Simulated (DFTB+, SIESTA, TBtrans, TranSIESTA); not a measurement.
# 2,7-naphthalenedithiolate between two C chains: electron transport

Aim: how much does the transmission of 2,7-naphthalenedithiolate between two C chains hang on the level of theory, and what does each level cost? The current runs along the third cell vector; the first and last atoms are layers of the leads.

Calculated with SIESTA 5.4.2, TranSIESTA 5.4.2, TBtrans 5.4.2, DFTB+ 25.1 with libNEGF and DFTB+ 25.1; PBE, numerical atomic orbitals (DZP), PseudoDojo norm-conserving files converted to PSML; other levels are named step by step, in the first sound run; inputs show where later runs differ.

## Step 1: The starting structure

The cell holds 34 atoms: 26 C, 2 S and 6 H. Its edges and angles: a = 17.048 Å, b = 9.000 Å, c = 28.504 Å, α = 90.0°, β = 90.0°, γ = 90.0°. Regions: left electrode layer, 6 atoms (6 C); scattering region, 22 atoms (14 C, 2 S and 6 H); right electrode layer, 6 atoms (6 C). Vacuum lies along a and b. The structure's axis is c.

Structure file:

```xyz
34
Lattice="17.0483 0.0000 0.0000 0.0000 9.0000 0.0000 0.0000 0.0000 28.5038" Properties=species:S:1:pos:R:3
C     8.5242    4.5000    0.6400
C     8.5242    4.5000    1.9200
C     8.5242    4.5000    3.2000
C     8.5242    4.5000    4.4800
C     8.5242    4.5000    5.7600
C     8.5242    4.5000    7.0400
C     8.5242    4.5000    8.3200
C     8.5242    4.5000    9.6000
S     9.7422    3.4330   10.2636
H    12.5691    3.4302   10.8844
C    10.6180    3.4417   11.8126
C    12.0124    3.4356   11.8188
H    13.7983    3.4318   13.0071
H     8.8344    3.4279   13.0208
C     9.9223    3.4376   13.0255
C    12.7106    3.4360   13.0288
C    12.0235    3.4385   14.2519
C    10.6100    3.4388   14.2519
C    12.7106    3.4360   15.4750
C     9.9223    3.4376   15.4783
H     8.8344    3.4279   15.4830
H    13.7983    3.4318   15.4967
C    12.0124    3.4356   16.6850
C    10.6180    3.4417   16.6912
H    12.5691    3.4302   17.6194
S     9.7422    3.4330   18.2402
C     8.5242    4.5000   18.9038
C     8.5242    4.5000   20.1838
C     8.5242    4.5000   21.4638
C     8.5242    4.5000   22.7438
C     8.5242    4.5000   24.0238
C     8.5242    4.5000   25.3038
C     8.5242    4.5000   26.5838
C     8.5242    4.5000   27.8638
```

## Step 2: Bulk run of the lead

First the electrode alone: a periodic run of one principal layer, saved for the self-energies. Its Fermi level is the reference for all that follows.

Contents of ELEC.fdf:

```
SystemLabel ELEC
NumberOfAtoms 6
NumberOfSpecies 3
%block ChemicalSpeciesLabel
  1 6 C
  2 16 S
  3 1 H
%endblock ChemicalSpeciesLabel
LatticeConstant 1.0 Ang
%block LatticeVectors
  17.048313 0.000000 0.000000
  0.000000 9.000000 0.000000
  0.000000 0.000000 7.680000
%endblock LatticeVectors
AtomicCoordinatesFormat Ang
%block AtomicCoordinatesAndAtomicSpecies
  8.524157 4.500000 0.640000 1
  8.524157 4.500000 1.920000 1
  8.524157 4.500000 3.200000 1
  8.524157 4.500000 4.480000 1
  8.524157 4.500000 5.760000 1
  8.524157 4.500000 7.040000 1
%endblock AtomicCoordinatesAndAtomicSpecies
XC.Functional GGA
XC.Authors PBE
PAO.BasisSize DZP
PAO.EnergyShift 0.01 Ry
PAO.SplitNorm 0.15
Mesh.Cutoff 250 Ry
ElectronicTemperature 300 K
Spin non-polarized
MaxSCFIterations 200
SCF.MustConverge true
SCF.DM.Tolerance 0.0001
SCF.H.Tolerance 0.001 eV
SCF.Mixer.Method Pulay
SCF.Mixer.Weight 0.1
SCF.Mixer.History 10
WriteMullikenPop 1
%block kgrid.MonkhorstPack
  1 0 0 0.0
  0 1 0 0.0
  0 0 40 0.0
%endblock kgrid.MonkhorstPack
Diag.ParallelOverK true
TS.HS.Save true
```

Command:

```sh
$ OMP_NUM_THREADS=1 siesta ELEC.fdf > dzp.lead.out
```

The program printed:

```text
[set-up: chosen lines alone; mixer, timer, moment and ruler lines and repeats of a warning are left out throughout]
                           *  WELCOME TO SIESTA  *
reinit: Reading from file ELEC.fdf
reinit: System Label: ELEC
%block PAO.Basis                 # Define Basis set
# WARNING: This information might be incomplete!
C                     2                    # Species label, number of l-shells
 n=2   0   2                         # n, l, Nzeta
   4.484      3.048
   1.000      1.000
 n=2   1   2 P   1                   # n, l, Nzeta, Polarization, NzetaPol
   5.436      3.692
   1.000      1.000
S                     2                    # Species label, number of l-shells
 n=3   0   2                         # n, l, Nzeta
   4.449      3.085
   1.000      1.000
 n=3   1   2 P   1                   # n, l, Nzeta, Polarization, NzetaPol
   5.501      3.851
   1.000      1.000
H                     1                    # Species label, number of l-shells
 n=1   0   2 P   1                   # n, l, Nzeta, Polarization, NzetaPol
   5.233      3.529
   1.000      1.000
%endblock PAO.Basis
siesta: System type = chain
initatomlists: Number of atoms, orbitals, and projectors:      6    78    48
redata: Spin configuration                          = none
redata: Mesh Cutoff                                 =   250.0000 Ry
redata: Max. number of SCF Iter                     =      200
Total number of electrons:    24.000000
siesta: k-grid: Number of k-points = 21
Attempting to read DM from file... Failed...
InitMesh: MESH = 180 x 90 x 80 = 1296000
InitMesh: Mesh cutoff (required, used) =   250.000   276.377 Ry
[...]
iscf     Eharris(eV)        E_KS(eV)     FreeEng(eV)     dDmax    Ef(eV) dHmax(eV)
   scf:    1     -981.217788     -973.692712     -973.696398  1.930716 -6.345004  3.859438
   scf:    2     -973.997834     -973.847329     -973.851014  0.010753 -6.098840  3.280037
   scf:    3     -974.534920     -974.262630     -974.266311  0.067535 -4.742138  0.082972
   scf:    4     -974.116934     -974.200813     -974.204496  0.031202 -5.404473  1.295080
   scf:    5     -974.304172     -974.263057     -974.266738  0.028275 -4.819622  0.020346
   scf:    6     -974.263071     -974.263064     -974.266745  0.000131 -4.815634  0.012946
mix: Pulay -- inversion failed, > SVD [rank/size] 2 / 5
   scf:    7     -974.263074     -974.263070     -974.266751  0.000299 -4.809680  0.000167
   scf:    8     -974.263070     -974.263070     -974.266751  0.000005 -4.809734  0.000093
SCF Convergence by DM+H criterion
max |DM_out - DM_in|         :     0.0000046102
max |H_out - H_in|      (eV) :     0.0000926783
SCF cycle converged after 8 iterations
[...]
siesta: E_KS(eV) =             -974.2631
[...]
Max    0.004865    constrained
[...]
siesta: Final energy (eV):
siesta:  Band Struct. =    -313.992190
siesta:       Kinetic =     656.708880
siesta:       Hartree =    1770.746421
siesta:         Edftu =       0.000000
siesta:       Eso     =       0.000000
siesta:    Ext. field =       0.000000
siesta:         Exch. =    -314.771474
siesta:         Corr. =     -28.551739
siesta:     Bulk bias =       0.000000
siesta:   Exch.-corr. =    -343.323213
siesta:  Ion-electron =   -4138.634413
siesta:       Ion-ion =    1080.239255
siesta:       Ekinion =       0.000000
siesta: D3 dispersion =       0.000000
siesta:         Total =    -974.263070
siesta:         Fermi =      -4.809734
[...]
WARNING: BASIS_ENTHALPY and BASIS_HARRIS_ENTHALPY files are deprecated. They will be removed in future releases.
[...]
Mulliken Atomic Populations:
Atom #   charge [q] valence [e]  Species
     1     0.000021    3.999979  C
     2    -0.000042    4.000042  C
     3     0.000021    3.999979  C
     4     0.000021    3.999979  C
     5    -0.000042    4.000042  C
     6     0.000021    3.999979  C
--------------------
 Total     0.000000
[...]
InitMesh               1       0.014       0.014     0.22
[...]
Job completed
Job completed
```

Elapsed: 6.8 s, on 1 MPI rank of AMD EPYC 9R45, shared host; peak memory 0.33 GiB.

Numbers from this step:

| Property | Result |
| --- | --- |
| free energy | -974.2668 eV |
| Fermi energy | -4.810 eV |
| orbitals | 78 |
| largest coupling past the next principal layer | 0 eV |

SIESTA lists orbital radii in bohr. The longest on the lead's atoms, 5.44 bohr, is 2.88 Å, so two such orbitals overlap up to 5.75 Å; the nearest atoms of layers two apart are 8.96 Å apart. The projectors of the pseudopotentials let the Hamiltonian reach a little farther than the overlap.

A principal layer may touch only the next one. The stored Hamiltonian has no element past the next layer.

## Step 3: The junction at zero bias, case PBE, DZP

This step: PBE, numerical atomic orbitals (DZP), PseudoDojo norm-conserving files converted to PSML; open system by non-equilibrium Green functions (TranSIESTA 5.4.2).

The scattering region is made self-consistent with the leads attached; the density comes from a contour in the complex plane, and the charge is free to flow in or out.

Contents of DEV.fdf:

```
SystemLabel DEV
NumberOfAtoms 34
NumberOfSpecies 3
%block ChemicalSpeciesLabel
  1 6 C
  2 16 S
  3 1 H
%endblock ChemicalSpeciesLabel
LatticeConstant 1.0 Ang
%block LatticeVectors
  17.048313 0.000000 0.000000
  0.000000 9.000000 0.000000
  0.000000 0.000000 28.503790
%endblock LatticeVectors
AtomicCoordinatesFormat Ang
%block AtomicCoordinatesAndAtomicSpecies
  8.524157 4.500000 0.640000 1
  8.524157 4.500000 1.920000 1
  8.524157 4.500000 3.200000 1
  8.524157 4.500000 4.480000 1
  8.524157 4.500000 5.760000 1
  8.524157 4.500000 7.040000 1
  8.524157 4.500000 8.320000 1
  8.524157 4.500000 9.600000 1
  9.742245 3.433022 10.263566 2
  12.569060 3.430152 10.884380 3
  10.617995 3.441722 11.812575 1
  12.012443 3.435554 11.818777 1
  13.798313 3.431807 13.007073 3
  8.834436 3.427901 13.020757 3
  9.922278 3.437619 13.025540 1
  12.710573 3.436008 13.028831 1
  12.023502 3.438535 14.251895 1
  10.610014 3.438797 14.251895 1
  12.710574 3.436012 15.474958 1
  9.922279 3.437622 15.478250 1
  8.834437 3.427903 15.483034 3
  13.798313 3.431810 15.496715 3
  12.012444 3.435560 16.685012 1
  10.617996 3.441727 16.691214 1
  12.569062 3.430159 17.619409 3
  9.742248 3.433026 18.240225 2
  8.524157 4.500000 18.903790 1
  8.524157 4.500000 20.183790 1
  8.524157 4.500000 21.463790 1
  8.524157 4.500000 22.743790 1
  8.524157 4.500000 24.023790 1
  8.524157 4.500000 25.303790 1
  8.524157 4.500000 26.583790 1
  8.524157 4.500000 27.863790 1
%endblock AtomicCoordinatesAndAtomicSpecies
XC.Functional GGA
XC.Authors PBE
PAO.BasisSize DZP
PAO.EnergyShift 0.01 Ry
PAO.SplitNorm 0.15
Mesh.Cutoff 250 Ry
ElectronicTemperature 300 K
Spin non-polarized
MaxSCFIterations 200
SCF.MustConverge true
SCF.DM.Tolerance 0.002
SCF.H.Tolerance 0.03 eV
TS.SCF.DM.Tolerance 0.0001
TS.SCF.H.Tolerance 2.205e-04 Ry
SCF.Mixer.Method Pulay
SCF.Mixer.Weight 0.1
SCF.Mixer.History 10
WriteMullikenPop 1
%block kgrid.MonkhorstPack
  1 0 0 0.0
  0 1 0 0.0
  0 0 6 0.0
%endblock kgrid.MonkhorstPack
%block TS.Elecs
  Left
  Right
%endblock TS.Elecs
%block TS.Elec.Left
  HS ELEC.TSHS
  chemical-potential Left
  semi-inf-direction -A3
  electrode-position 1
  bulk true
  Eta 0.0001 eV
  Out-of-core true
  tbt.Out-of-core false
%endblock TS.Elec.Left
%block TS.Elec.Right
  HS ELEC.TSHS
  chemical-potential Right
  semi-inf-direction +A3
  electrode-position end -1
  bulk true
  Eta 0.0001 eV
  Out-of-core true
  tbt.Out-of-core false
%endblock TS.Elec.Right
%block TS.ChemPots
  Left
  Right
%endblock TS.ChemPots
%block TS.ChemPot.Left
  mu V/2
  contour.eq
    begin
      C-Left
      T-Left
    end
%endblock TS.ChemPot.Left
%block TS.Contour.C-Left
  part circle
  from -40.0 eV + V/2 to -10 kT + V/2
  points 25
  method g-legendre
%endblock TS.Contour.C-Left
%block TS.Contour.T-Left
  part tail
  from prev to inf
  points 10
  method g-fermi
%endblock TS.Contour.T-Left
%block TS.ChemPot.Right
  mu -V/2
  contour.eq
    begin
      C-Right
      T-Right
    end
%endblock TS.ChemPot.Right
%block TS.Contour.C-Right
  part circle
  from -40.0 eV - V/2 to -10 kT - V/2
  points 25
  method g-legendre
%endblock TS.Contour.C-Right
%block TS.Contour.T-Right
  part tail
  from prev to inf
  points 10
  method g-fermi
%endblock TS.Contour.T-Right
TS.Elecs.Neglect.Principal true
TS.Contours.Eq.Pole 2.5 eV
%block TS.Contours.nEq
  neq
%endblock TS.Contours.nEq
%block TS.Contour.nEq.neq
  part line
  from -|V|/2 - 5 kT to |V|/2 + 5 kT
  delta 0.02 eV
  method mid-rule
%endblock TS.Contour.nEq.neq
Diag.ParallelOverK true
SaveElectrostaticPotential true
DM.UseSaveDM true
SolutionMethod transiesta
TS.Voltage 0 eV
TS.SCF.dQ.Converge false
TS.Contours.nEq.Eta 0.005 eV
```

Command:

```sh
$ OMP_NUM_THREADS=1 siesta DEV.fdf > dzp.scf0.out
```

The program printed:

```text
[set-up: chosen lines alone; mixer, timer, moment and ruler lines and repeats of a warning are left out throughout]
                           *  WELCOME TO SIESTA  *
reinit: Reading from file DEV.fdf
reinit: System Label: DEV
# WARNING: This information might be incomplete!
siesta: System type = chain
initatomlists: Number of atoms, orbitals, and projectors:     34   394   274
redata: Spin configuration                          = none
redata: Mesh Cutoff                                 =   250.0000 Ry
redata: Max. number of SCF Iter                     =      200
Total number of electrons:   122.000000
siesta: k-grid: Number of k-points = 4
ts: Voltage                                         =    0.0000 Volts
ts: Electronic temperature                          =  300.000000 K
ts: Solution method                                 =    BTD
ts:           >> Electrodes <<
ts: >> Left
ts:   Semi-infinite direction for electrode         = negative wrt. E3
ts:   Chemical shift                                =    0.000000 eV
ts:   Electronic temperature                        =  300.000000 K
ts:   Bulk H, S in electrode region                 =    T
ts: >> Right
ts:   Semi-infinite direction for electrode         = positive wrt. E3
ts:   Chemical shift                                =    0.000000 eV
ts:   Electronic temperature                        =  300.000000 K
ts:   Bulk H, S in electrode region                 =    T
ts:            >> Residual contour <<
ts:    Number of poles                              =   16
ts:          >> Equilibrium contour <<
 Left principal cell is perfect!
 Right principal cell is perfect!
Attempting to read DM, EDM from TSDE file... Failed...
Attempting to read DM from file... Failed...
transiesta: Initialization run using siesta
InitMesh: MESH = 180 x 90 x 288 = 4665600
InitMesh: Mesh cutoff (required, used) =   250.000   276.377 Ry
[...]
iscf     Eharris(eV)        E_KS(eV)     FreeEng(eV)     dDmax    Ef(eV) dHmax(eV)
   scf:    1    -4886.676189    -4902.235120    -4902.285333  1.935344 -5.755006 14.926049
   scf:    2    -4921.805630    -4919.373388    -4919.376269  0.332218 -5.932835  6.607220
   scf:    3    -4921.421852    -4920.478318    -4920.481277  0.012125 -5.773793  4.984648
   scf:    4    -4923.565782    -4922.429454    -4922.433593  0.052730 -5.194697  1.785840
   scf:    5    -4922.881374    -4922.716290    -4922.723674  0.033979 -4.874242  1.065805
   scf:    6    -4922.861318    -4922.821292    -4922.834036  0.015809 -4.691747  0.367415
   scf:    7    -4922.845435    -4922.838716    -4922.852465  0.005475 -4.659743  0.127274
   scf:    8    -4922.839142    -4922.840675    -4922.854705  0.003004 -4.656896  0.145142
   scf:    9    -4922.843250    -4922.842315    -4922.856250  0.001357 -4.655801  0.047881
   scf:   10    -4922.843088    -4922.842827    -4922.856898  0.001788 -4.662471  0.016302
SCF Convergence by DM+H criterion
max |DM_out - DM_in|         :     0.0017877914
max |H_out - H_in|      (eV) :     0.0163016321
SCF cycle converged after 10 iterations
[...]
*  WELCOME TO TRANSIESTA  *
[...]
transiesta: Charge distribution, target =    122.00000
Total charge                  [Q]  :    122.00000
Device                        [D]  :     72.33134
Left                          [E1] :    22.47473
Left                 / device [C1] :     1.56120
Right                         [E2] :    22.47463
Right                / device [C2] :     1.56120
Other                         [O]  :      1.59691
Excess charge                [dQ]  :  1.53477E-12
ts-q:         D        E1        C1        E2        C2         dQ
ts-q:    72.520    22.475     1.537    22.475     1.539  0.142E+00
[...]
iscf     Eharris(eV)        E_KS(eV)     FreeEng(eV)     dDmax    Ef(eV) dHmax(eV)
ts-scf:    1    -6157.139724    -6155.493315    -6155.493315  0.167393 -4.662471  1.448249
ts-q:    72.103    22.475     1.451    22.475     1.440 -0.460E+00
ts-scf:    2    -6135.649916    -6146.123396    -6146.123396  0.205519 -4.662471  2.888126
ts-q:    72.315    22.475     1.558    22.475     1.560 -0.201E-01
ts-scf:    3    -6161.013742    -6153.753745    -6153.753745  0.164491 -4.662471  0.264425
ts-q:    72.285    22.475     1.559    22.475     1.551 -0.585E-01
ts-scf:    4    -6152.199674    -6152.985998    -6152.985998  0.034464 -4.662471  0.410762
ts-q:    72.296    22.475     1.549    22.475     1.570 -0.384E-01
ts-scf:    5    -6153.460969    -6153.228377    -6153.228377  0.025697 -4.662471  0.537564
ts-q:    72.310    22.475     1.565    22.475     1.565 -0.142E-01
ts-scf:    6    -6153.929678    -6153.581188    -6153.581188  0.022653 -4.662471  0.092708
ts-q:    72.317    22.475     1.567    22.475     1.567 -0.291E-02
ts-scf:    7    -6153.868340    -6153.724245    -6153.724245  0.005786 -4.662471  0.022430
ts-q:    72.315    22.475     1.565    22.475     1.565 -0.901E-02
ts-scf:    8    -6153.493447    -6153.609414    -6153.609414  0.003243 -4.662471  0.041259
ts-q:    72.321    22.475     1.569    22.475     1.569  0.543E-02
ts-scf:    9    -6154.162549    -6153.885184    -6153.885184  0.005766 -4.662471  0.072373
ts-q:    72.319    22.475     1.566    22.475     1.566 -0.188E-02
ts-scf:   10    -6153.601588    -6153.744030    -6153.744030  0.003548 -4.662471  0.018110
ts-q:    72.315    22.475     1.565    22.475     1.565 -0.931E-02
ts-scf:   11    -6153.510706    -6153.628019    -6153.628019  0.002544 -4.662471  0.037292
ts-q:    72.318    22.475     1.566    22.475     1.566 -0.378E-02
ts-scf:   12    -6153.815475    -6153.721361    -6153.721361  0.001975 -4.662471  0.003215
ts-q:    72.318    22.475     1.566    22.475     1.566 -0.412E-02
ts-scf:   13    -6153.710508    -6153.715960    -6153.715960  0.000180 -4.662471  0.001102
ts-q:    72.318    22.475     1.566    22.475     1.566 -0.423E-02
ts-scf:   14    -6153.710929    -6153.713453    -6153.713453  0.000076 -4.662471  0.000281
SCF Convergence by DM+H criterion
max |DM_out - DM_in|         :     0.0000761522
max |H_out - H_in|      (eV) :     0.0002814035
     Q(TS) - Q(dev)          :    -0.0042296630
SCF cycle converged after 14 iterations
[...]
siesta: E_KS(eV) =            -4922.9139
[...]
Max    3.219508    constrained
[...]
Max    3.219508    constrained
[...]
transiesta: Charge distribution, target =    122.00000
Total charge                  [Q]  :    121.99577
Device                        [D]  :     72.31757
Left                          [E1] :    22.47473
Left                 / device [C1] :     1.56595
Right                         [E2] :    22.47463
Right                / device [C2] :     1.56599
Other                         [O]  :      1.59691
Excess charge                [dQ]  : -4.22966E-03
[...]
siesta: Final energy (eV):
siesta:  Band Struct. =   -1562.821320
siesta:       Kinetic =    3163.078916
siesta:       Hartree =   10418.987722
siesta:         Edftu =       0.000000
siesta:       Eso     =       0.000000
siesta:    Ext. field =       0.000000
siesta:         Exch. =   -1579.590120
siesta:         Corr. =    -145.542958
siesta:     Bulk bias =       0.000000
siesta:   Exch.-corr. =   -1725.133078
siesta:  Ion-electron =  -23695.598380
siesta:       Ion-ion =    6915.750913
siesta:       Ekinion =       0.000000
siesta: D3 dispersion =       0.000000
siesta:         Total =   -4922.913906
ts:         E-dN  =       0.000000
ts:     Band Stru =    -969.529121
ts:       Kinetic =    1870.698358
ts:      Ion-elec =  -23634.017369
ts:         Total =   -6153.713453
siesta:         Fermi =      -4.662471
[...]
WARNING: BASIS_ENTHALPY and BASIS_HARRIS_ENTHALPY files are deprecated. They will be removed in future releases.
[...]
dhscf: Vacuum level (max, mean) =    0.025379   -0.206743 eV
[...]
InitMesh               1       0.024       0.024     0.04
[...]
Job completed
Job completed
```

The job ended after 65 s (1 MPI rank; peak memory 0.81 GiB).

This step gave:

```yaml
orbitals: 394
excess_charge_of_the_open_region: -0.00423 e
```

The open region is not held to a fixed charge; it ends 0.0042 electron under neutrality, which is small. The largest force on an atom between the electrode layers and over 3 Å from them is 3.1 eV/Å, so this geometry lies far from its minimum at this level.

[end of part 1 of 4]

[Logs are printed without paths, hosts, clocks, repeated set-up lines and the standing remarks that a program may print on its own settings, such as how far it seeks lower states.]

[Hosts, paths, dates, database ids (printed as entryN), source tags and the programs' standing remarks are cut or masked in the printed files.]

[The hand estimate by Mott's formula is printed only where it lies within 25 % of the full integral.]
